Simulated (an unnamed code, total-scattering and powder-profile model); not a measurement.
## ScAl2Ru2: G(r) from the structure

Space group P-3m1 (no. 164), a = 4.3778 Å, c = 5.1016 Å.

```
site  atom    x    y       z
  2d    Ru  2/3  1/3  0.8323
  1a    Sc    0    0       0
  2d    Al  2/3  1/3  0.3434
```

A made-up structure: cell and coordinates come from a PBE relaxation of a made-up starting structure.

Simulated PDF in the usual small-box form: Gaussian pair peaks weighted by bi bj/⟨b⟩² (atomic numbers for X-rays), the baseline −4πρ₀r, resolution damping and a Fourier cut at Qmax. Settings: neutron weights, Uiso Ru 0.0043, Sc 0.0062, Al 0.0062 Å², Qmax 35 Å⁻¹, Qdamp 0.006 Å⁻¹, Qbroad 0.01 Å⁻¹, δ₂ 2.5 Å², r up to 10.0 Å.

Q: Where are the maxima of G(r), and which pairs make the first ones?

| maximum (Å) | G (Å⁻²) | heaviest pairs near it |
| --- | --- | --- |
| 2.67 | 9.5 | Ru–Sc 2.668 Å, 3 per Ru on average; Ru–Al 2.682 Å, 3 per Ru on average |
| 3.06 | 3.4 | Sc–Al 3.075 Å, 6 per Sc on average; Ru–Ru 3.052 Å, 3 per Ru on average |

Weights bi bj/⟨b⟩² an atom pair: Ru–Ru 1.12, Ru–Sc 1.95, Ru–Al 0.55, Sc–Sc 3.42, Sc–Al 0.96, Al–Al 0.27.

Further pairs under 3.3 Å, not among the heaviest above: Ru–Al 2.494 Å, 1 per Ru; Ru–Al 2.607 Å, 1 per Ru; Al–Al 2.990 Å, 3 per Al.

Maxima of clear prominence from the shortest distance on, r in Å (G in Å⁻²): 2.67 (9.5), 3.06 (3.4), 4.35 (5.0), 5.08 (8.2), 6.08 (-2.0), 6.73 (13.4), 7.54 (2.0), 7.91 (3.9), 9.14 (9.5), 9.67 (0.0).

Measured cost: 13 s on 4 threads of Arm Neoverse N1, shared host (unnamed code, cell relaxation, PBE, ScAl2Ru2, 5 atoms, k-mesh 7×7×5, cutoff 420 eV).

[Logs are printed without paths, hosts, clocks, repeated set-up lines and the standing remarks that a program may print on its own settings, such as how far it seeks lower states.]

[A formula made up here can match a known compound.]
